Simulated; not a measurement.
**The 2H-WSSe bilayer (2H stacking) between two gates**

How do the bands of the 2H-WSSe bilayer (2H stacking) follow a displacement field between two gates?

Main program and level: unnamed code; plane-wave DFT, PBE-D3(BJ), built-in PAW, in the first sound run; inputs show where later runs differ.

This is a report of a sequence of runs, with most program output left out.

## Step 1: The structure

The cell holds 6 atoms: 2 Se, 2 W and 2 S. Its edges and angles: a = 3.250 Å, b = 3.250 Å, c = 51.560 Å, α = 90.0°, β = 90.0°, γ = 120.0°. Regions: layer 1: 2H-WSSe, 3 atoms (1 Se, 1 W and 1 S); layer 2: 2H-WSSe, 3 atoms (1 Se, 1 W and 1 S). Vacuum lies along c.

As a file:

```cif
data_structure
_symmetry_space_group_name_H-M 'P 1'
_symmetry_Int_Tables_number 1
_cell_length_a 3.2500
_cell_length_b 3.2500
_cell_length_c 51.5596
_cell_angle_alpha 90.000
_cell_angle_beta 90.000
_cell_angle_gamma 120.000
_cell_volume 471.64
loop_
_atom_site_label
_atom_site_type_symbol
_atom_site_fract_x
_atom_site_fract_y
_atom_site_fract_z
_atom_site_occupancy
Se1 Se 0.33333 0.66667 0.40051 1
W2 W 0.00000 0.00000 0.43757 1
S3 S 0.33333 0.66667 0.47042 1
Se4 Se 0.00000 0.00000 0.52958 1
W5 W 0.33333 0.66667 0.56664 1
S6 S 0.00000 0.00000 0.59949 1
```

## Step 2: Relaxing the slab

The starting cell is a guess, so the in-plane lattice and the atoms are relaxed first, with the slab cut off from its images along the normal.

File input.yaml:

```yaml
crystal:
  lattice:
    - [3.25, 0.0, 0.0]
    - [-1.625, 2.8145825623, 0.0]
    - [0.0, 0.0, 51.5596256159]
  atoms:
    - { symbol: Se, position: [0.3333333333, 0.6666666667, 0.400507175] }
    - { symbol: W, position: [0.0, 0.0, 0.4375656275] }
    - { symbol: S, position: [0.3333333333, 0.6666666667, 0.4704225936] }
    - { symbol: Se, position: [0.0, 0.0, 0.5295774064] }
    - { symbol: W, position: [0.3333333333, 0.6666666667, 0.5666358588] }
    - { symbol: S, position: [0.0, 0.0, 0.599492825] }
  periodic: [true, true, false]
kpoints:
  mp_grid: { grid: [12, 12, 1] }
hamiltonian:
  xc: pbe
  dispersion: d3bj
scf:
  occupations: { method: fermi_dirac, width: 0.05 }
  convergence: { dr2_threshold: 1.0e-09 }
relax:
  f_tol: 0.004
  max_steps: 90
  cell: {}
output:
  write_potential: true
  write_density: true
  volumetric_format: npy
```

The run is started by

```
$ dft run input.yaml --threads 4 --pin off --max-ram 8192MiB --backend cpu --events-out ev --progress --plain --runs-dir out
```

Elapsed: 98 s, on 4 threads of Arm Neoverse V1, shared host; peak memory 1 GiB.

Step by step:

```tsv
step	energy less that of the first step (eV)	largest force component (eV/Å)	volume (Å³)
1	0.0000	2.7061	471.64
2	-1.0139	0.9361	464.99
3	-1.0722	0.0710	461.48
4	-1.0718	0.0402	462.75
5	-1.0737	0.0049	462.29
6	-1.0737	0.0030	462.47
7*	-1.0733	0.0029	462.47
```

Relaxation steps marked * repeat the geometry before them on a plane-wave basis chosen anew for their cell, so energy and pressure can jump there. Relaxation step 4 was tried and not accepted.

Forces are held to the 6 operations that the run works with; a distortion that breaks them can't arise in this run.

```tsv
cell as run	before	after	change
a (Å)	3.250	3.218	-1.0 %
b (Å)	3.250	3.218	-1.0 %
```

The atoms that moved most (Å, along periodic axes as changes of fractional coordinates times the final cell, across vacuum about the mean position):

```tsv
atom	dx	dy	dz	length
Se1	0.000	0.000	0.386	0.386
S6	0.000	0.000	-0.372	0.372
W5	0.000	0.000	-0.222	0.222
W2	0.000	0.000	0.194	0.194
S3	0.000	0.000	0.042	0.042
Se4	0.000	0.000	-0.029	0.029
```

Final coordinates:

```xyz
6
Lattice="3.2183 0.0000 0.0000 -1.6091 2.7871 0.0000 0.0000 0.0000 51.5596" Properties=species:S:1:pos:R:3
Se    0.0000    1.8581   21.0363
W     0.0000    0.0000   22.7550
S     0.0000    1.8581   24.2967
Se    0.0000    0.0000   27.2761
W     0.0000    1.8581   28.9940
S     0.0000    0.0000   30.5374
```

The lattice constant a goes from 3.250 to 3.218 Å.

## Step 3: Gated layer, displacement field 0, start network

The slab is cut off from its images along the normal. Two sheets of opposite charge stand for the gates, so the stack stays neutral in a displacement field; barriers ahead of the sheets keep electrons from leaking to them. The uncharged case sets the zero.

The cell differs from the one that the last finished run ended in (c 51.560 → 49.801 Å).

File input.yaml:

```yaml
crystal:
  lattice:
    - [3.2182606269, 0.0, 0.0]
    - [-1.6091303135, 2.7870954589, 0.0]
    - [0.0, 0.0, 49.8011797116]
  atoms:
    - { symbol: Se, position: [0.3333333333, 0.6666666667, 0.4046088891] }
    - { symbol: W, position: [0.0, 0.0, 0.4391213621] }
    - { symbol: S, position: [0.3333333333, 0.6666666667, 0.470077741] }
    - { symbol: Se, position: [0.0, 0.0, 0.5299035754] }
    - { symbol: W, position: [0.3333333333, 0.6666666667, 0.5643994067] }
    - { symbol: S, position: [0.0, 0.0, 0.5953911109] }
  periodic: [true, true, false]
  symmetry: { detect: true }
kpoints:
  mp_grid: { grid: [24, 24, 1] }
  band_path:
    path: [[0, 0, 0], [0.5, 0, 0], [0.33333333, 0.33333333, 0], [0, 0, 0]]
    npoints: 16
hamiltonian:
  xc: pbe
  dispersion: d3bj
scf:
  occupations: { method: fermi_dirac, width: 0.02585 }
  convergence: { dr2_threshold: 1.0e-10 }
output:
  forces: true
  eigenvalues: true
  dos: { projected: true, e_range: [-3, 3], de: 0.01 }
  write_potential: true
  write_density: true
  volumetric_format: npy
  elf: true
external_charges:
  - { charge: 0, barrier: 10, axis: 3, height: 33.151, sigma: 0.25 }
  - { charge: 0, barrier: 10, axis: 3, height: 16.65, sigma: 0.25 }
```

It took 75 s on 4 threads; peak memory 1.5 GiB.

Numbers from this step:

```yaml
gap_on_the_k_mesh: 1.011 eV
gap_along_the_path: 1.011 eV
smallest_direct_gap_along_the_path: 1.188 eV
gap_the_smaller_of_path_and_mesh: 1.011 eV
potential_beyond_the_upper_barrier_and_gate_less_the_barrier_from_the_fermi_level: 5.163 eV
```

Running mean over a fixed 2.6 Å (it still follows the layers) of the planar mean; beyond a gate it holds the 10 eV model barrier. Electron's electrostatic potential energy less the Fermi level against z:

```tsv
z (Å)	electron's electrostatic potential energy less the Fermi level (eV)
4	13.8
6	13.8
8	13.8
10	13.8
12	13.8
14	13.8
16	11.2
18	3.50
20	-4.42
22	-11.6
24	-2.89
26	-2.70
28	-10.8
30	-3.20
32	5.71
34	13.4
36	15.2
38	15.2
40	15.2
42	15.2
44	15.2
46	15.2
```

The density of states has structure finer than the step of the table below, so its rows give means over 0.1 eV, whole bins alone (the curve runs from -3 to 2.31 eV). Peaks (eV: height): -2.80: 10.00, -2.43: 10.8, 1.50: 8.74, 1.89: 8.61, 1.95: 9.33, 2.13: 10.7, 2.23: 9.96.

Density of states against energy, zero at the Fermi level of the run, which the smearing sets inside the gap; means over each step:

```tsv
energy (eV)	density of states (states/eV a cell)
-2.9	4.18
-2.8	7.41
-2.7	5.73
-2.6	4.58
-2.5	5.63
-2.4	5.88
-2.3	4.02
-2.2	3.90
-2.1	3.34
-2.0	5.86
-1.9	6.89
-1.8	3.84
-1.7	2.65
-1.6	2.62
-1.5	2.73
-1.4	3.17
-1.3	5.03
-1.2	4.11
-1.1	2.26
-1.0	1.84
-0.9	1.42
-0.8	1.12
-0.7	0.917
-0.6	0.571
-0.5	0.206
-0.4	0
-0.3	0
-0.2	0
-0.1	0
0.0	0
0.1	0
0.2	0
0.3	0
0.4	0
0.5	0.227
0.6	1.61
0.7	2.21
0.8	3.05
0.9	2.69
1.0	2.67
1.1	1.83
1.2	1.92
1.3	6.16
1.4	6.98
1.5	7.45
1.6	5.68
1.7	5.33
1.8	5.07
1.9	7.53
2.0	5.97
2.1	7.90
2.2	7.91
```

Projected DOS per atom over height of the atomic layer and energy from the Fermi level. Layers: Se W S Se W S from below.

Ten even steps from '_' (0.00 states/eV) to '@' (3.28 states/eV), each cell a mean:
```
..==..::@@::
..**....**..
..##::__--__
::@@::..==__
..++____..__
..==________
..==________
____________
____________
____________
____________
____________
________..__
________--__
______..++::
__::__..--..
__--..__..__
..**::--::..
__::..--::..
::::..==::--
--::..--..--
--::..--..::
```
Columns: height of the atomic layer (Å) from 20.1 to 29.7 (not evenly spaced); rows upwards: energy from the Fermi level (eV) from -2.98 to 2.27.

Electronic bands along the path, in eV, zero at the Fermi level of the run, which the smearing sets inside the gap:

```tsv
point	band 33	band 34	band 35	band 36	band 37	band 38	band 39	band 40
Γ	-1.79	-1.79	-1.18	-0.49	1.73	1.73	1.99	1.99
halfway	-2.33	-2.13	-2.01	-1.43	0.82	1.30	1.51	1.97
M	-2.19	-2.18	-1.53	-1.52	1.53	1.79	2.17	2.47
halfway	-3.25	-2.77	-1.60	-0.94	1.20	1.83	2.10	2.25
K	-3.48	-2.95	-1.24	-0.59	0.60	1.25	1.67	2.55
halfway	-2.60	-2.01	-1.94	-1.29	0.52	1.22	1.40	1.85
Γ	-1.79	-1.79	-1.18	-0.49	1.73	1.73	1.99	1.99
```

Electrostatic potential energy in the ca plane at fractional y = 0.667, with atoms of Se and S and W within 0.2 Å of it. With pseudopotentials it is smooth inside the atoms' cores, unlike the true potential.

Values in eV, 5 rows by 16 columns, each cell a mean:
```
  9   9   2  -1  -2  -4  -9 -22  -7  -2  -1 -11 -11  -6  -7 -10
  9   9   2  -1  -2 -11 -10 -15  -9  -6  -1  -7  -9 -15 -10  -6
  9   9   2  -1  -7 -20 -18  -7 -29 -28  -2  -2 -11 -46 -28  -2
  9   9   2  -1  -8 -17 -18  -6 -33 -32  -2  -2 -13 -48 -32  -2
  9   9   2  -1  -4 -18 -13 -11 -16 -13  -1  -5  -9 -29 -16  -4
```
Columns run along c (16.0 Å, from fractional 0.29 to 0.62 of the cell; values clipped at the 3rd and 97th percentile), rows up along a (3.2 Å). Atoms in or near the plane, at fractional coordinates: Se at (0.40, 0.33), S at (0.47, 0.33), W at (0.56, 0.33).

ELF in the ca plane at fractional y = 0.667, with atoms of Se and S and W within 0.2 Å of it. It is the smooth field of the valence electrons, not physical close to the nuclei.

Ten even steps from '0' (0.00) to '9' (0.93), each cell a mean:
```
00000000000000000123332233123321015777764334
00000000000000000112331233122210015777764334
00000000000000024567764222357764103566642222
00000000000001368887777422588898500234424665
00000000000002579985356423673389810012236547
00000000000002579984256423662289810012237437
00000000000001368987677422687799600134425665
00000000000000135777775322368876202566642332
```
Columns run along c (16.0 Å, from fractional 0.26 to 0.58 of the cell), rows up along a (3.2 Å). Atoms in or near the plane, at fractional coordinates: Se at (0.40, 0.33), S at (0.47, 0.33), W at (0.56, 0.33).

Valence density in the ca plane at fractional y = 0.667, with atoms of Se and S and W within 0.2 Å of it. It is the smooth field of the valence electrons, not physical close to the nuclei.

Ten steps, logarithmic in the rise over the least value, from '0' (0 e/Å³) to '9' (26 e/Å³), each cell a mean:
```
00000000000000011112321111000011222111112221
00000000000000011112321110000011222111112221
00000000000001122212222222100001122122222211
00000000000012355321112333210000111245532110
00000000000013698421113323320000012466652100
00000000000013799521113323320000012466652100
00000000000012465321112333210000111355542110
00000000000001222222222222100001122223222211
```
Columns run along c (16.0 Å, from fractional 0.29 to 0.62 of the cell), rows up along a (3.2 Å). Atoms in or near the plane, at fractional coordinates: Se at (0.40, 0.33), S at (0.47, 0.33), W at (0.56, 0.33).

The gap, the smaller of path and mesh, is 1.011 eV.

## Step 4: Gated layer, displacement field 0.905 V/nm

input.yaml: that of step 3 with these lines changed.

```diff
@@ -28,3 +28,2 @@
   eigenvalues: true
-  dos: { projected: true, e_range: [-3, 3], de: 0.01 }
   write_potential: true
@@ -32,5 +31,6 @@
   volumetric_format: npy
-  elf: true
 external_charges:
   - { charge: 0, barrier: 10, axis: 3, height: 33.151, sigma: 0.25 }
+  - { charge: -0.004485, axis: 3, height: 34.651, sigma: 0.5 }
   - { charge: 0, barrier: 10, axis: 3, height: 16.65, sigma: 0.25 }
+  - { charge: 0.004485, axis: 3, height: 15.15, sigma: 0.5 }
```

Run time: 85 s. Hardware: 4 threads; peak memory 1.3 GiB; 5.6 min of CPU time.

This step gave:

```yaml
gap_on_the_k_mesh: 0.9510 eV
gap_along_the_path: 0.9510 eV
smallest_direct_gap_along_the_path: 1.113 eV
gap_the_smaller_of_path_and_mesh: 0.9510 eV
potential_beyond_the_upper_barrier_and_gate_less_the_barrier_from_the_fermi_level: 5.572 eV
```

The electronic bands at the labelled points (eV, zero at the Fermi level of the run, which the smearing sets inside the gap):

```tsv
point	band 33	band 34	band 35	band 36	band 37	band 38	band 39	band 40
Γ	-1.75	-1.75	-1.17	-0.46	1.70	1.70	1.95	1.95
halfway	-2.32	-2.09	-2.02	-1.38	0.78	1.27	1.53	2.01
M	-2.23	-2.21	-1.49	-1.47	1.49	1.75	2.22	2.50
halfway	-3.21	-2.73	-1.63	-0.90	1.17	1.87	2.06	2.24
K	-3.48	-2.91	-1.27	-0.55	0.56	1.29	1.65	2.52
halfway	-2.58	-1.98	-1.97	-1.25	0.49	1.23	1.37	1.86
Γ	-1.75	-1.75	-1.17	-0.46	1.70	1.70	1.95	1.95
```

The gap, the smaller of path and mesh, is 0.951 eV.

## Step 5: Gated layer, displacement field 1.81 V/nm

input.yaml: that of step 4 with these lines changed.

```diff
@@ -33,4 +33,4 @@
   - { charge: 0, barrier: 10, axis: 3, height: 33.151, sigma: 0.25 }
-  - { charge: -0.004485, axis: 3, height: 34.651, sigma: 0.5 }
+  - { charge: -0.00897, axis: 3, height: 34.651, sigma: 0.5 }
   - { charge: 0, barrier: 10, axis: 3, height: 16.65, sigma: 0.25 }
-  - { charge: 0.004485, axis: 3, height: 15.15, sigma: 0.5 }
+  - { charge: 0.00897, axis: 3, height: 15.15, sigma: 0.5 }
```

Wall time 80 s (4 threads); peak memory 1.3 GiB; 5.3 min of CPU time.

Electronic bands along the path, in eV, zero at the Fermi level of the run, which the smearing sets inside the gap:

```tsv
point	band 33	band 34	band 35	band 36	band 37	band 38	band 39	band 40
Γ	-1.71	-1.71	-1.17	-0.43	1.67	1.67	1.92	1.92
halfway	-2.31	-2.05	-2.03	-1.33	0.75	1.24	1.54	2.05
M	-2.27	-2.24	-1.45	-1.43	1.46	1.72	2.26	2.50
halfway	-3.18	-2.69	-1.67	-0.86	1.13	1.90	2.03	2.22
K	-3.49	-2.86	-1.31	-0.51	0.53	1.33	1.62	2.48
halfway	-2.55	-2.00	-1.94	-1.20	0.46	1.24	1.34	1.86
Γ	-1.71	-1.71	-1.17	-0.43	1.67	1.67	1.92	1.92
```

The gap, the smaller of path and mesh, is 0.888 eV.

## Step 6: Gated layer, displacement field 2.71 V/nm

input.yaml: that of step 5 with these lines changed.

```diff
@@ -33,4 +33,4 @@
   - { charge: 0, barrier: 10, axis: 3, height: 33.151, sigma: 0.25 }
-  - { charge: -0.00897, axis: 3, height: 34.651, sigma: 0.5 }
+  - { charge: -0.013454, axis: 3, height: 34.651, sigma: 0.5 }
   - { charge: 0, barrier: 10, axis: 3, height: 16.65, sigma: 0.25 }
-  - { charge: 0.00897, axis: 3, height: 15.15, sigma: 0.5 }
+  - { charge: 0.013454, axis: 3, height: 15.15, sigma: 0.5 }
```

Wall time 82 s (4 threads); peak memory 1.3 GiB.

The electronic bands at the labelled points (eV, zero at the Fermi level of the run, which the smearing sets inside the gap):

```tsv
point	band 33	band 34	band 35	band 36	band 37	band 38	band 39	band 40
Γ	-1.67	-1.67	-1.18	-0.39	1.64	1.64	1.88	1.88
halfway	-2.31	-2.03	-2.01	-1.29	0.71	1.20	1.54	2.09
M	-2.30	-2.27	-1.41	-1.38	1.42	1.68	2.30	2.49
halfway	-3.15	-2.65	-1.70	-0.82	1.10	1.91	2.01	2.21
K	-3.48	-2.82	-1.34	-0.47	0.49	1.37	1.60	2.45
halfway	-2.51	-2.03	-1.90	-1.16	0.43	1.25	1.31	1.86
Γ	-1.67	-1.67	-1.18	-0.39	1.64	1.64	1.88	1.88
```

The gap, the smaller of path and mesh, is 0.822 eV.

## Step 7: Gated layer, displacement field 3.62 V/nm

input.yaml: that of step 6 with these lines changed.

```diff
@@ -28,2 +28,3 @@
   eigenvalues: true
+  dos: { projected: true, e_range: [-3, 3], de: 0.01 }
   write_potential: true
@@ -31,6 +32,7 @@
   volumetric_format: npy
+  elf: true
 external_charges:
   - { charge: 0, barrier: 10, axis: 3, height: 33.151, sigma: 0.25 }
-  - { charge: -0.013454, axis: 3, height: 34.651, sigma: 0.5 }
+  - { charge: -0.017939, axis: 3, height: 34.651, sigma: 0.5 }
   - { charge: 0, barrier: 10, axis: 3, height: 16.65, sigma: 0.25 }
-  - { charge: 0.013454, axis: 3, height: 15.15, sigma: 0.5 }
+  - { charge: 0.017939, axis: 3, height: 15.15, sigma: 0.5 }
```

It took 81 s on 4 threads; peak memory 1.5 GiB.

The gap, the smaller of path and mesh, is 0.754 eV.

## Step 8: Gated layer, displacement field -1.81 V/nm

input.yaml: that of step 7 with these lines changed.

```diff
@@ -35,4 +35,4 @@
   - { charge: 0, barrier: 10, axis: 3, height: 33.151, sigma: 0.25 }
-  - { charge: -0.017939, axis: 3, height: 34.651, sigma: 0.5 }
+  - { charge: 0.00897, axis: 3, height: 34.651, sigma: 0.5 }
   - { charge: 0, barrier: 10, axis: 3, height: 16.65, sigma: 0.25 }
-  - { charge: 0.017939, axis: 3, height: 15.15, sigma: 0.5 }
+  - { charge: -0.00897, axis: 3, height: 15.15, sigma: 0.5 }
```

The job ended after 81 s (4 threads; peak memory 1.5 GiB; 5.4 min of CPU time).

[end of part 1 of 2]

[Logs are printed without paths, hosts, clocks, repeated set-up lines and the standing remarks that a program may print on its own settings, such as how far it seeks lower states.]

[Hosts, paths, dates, database ids (printed as entryN), source tags and the programs' standing remarks are cut or masked in the printed files.]

[Maps of the electrostatic potential energy from the program leave out the sawtooth potential of an applied field or a dipole correction, so their vacuum need not be flat; planar profiles and work functions include it.]

[The density of states shown here was stored with 400 of the rows of the run's finer table, so its peaks can read low, often by over a quarter, or be missed, and its means over a window can be off by a tenth or more.]
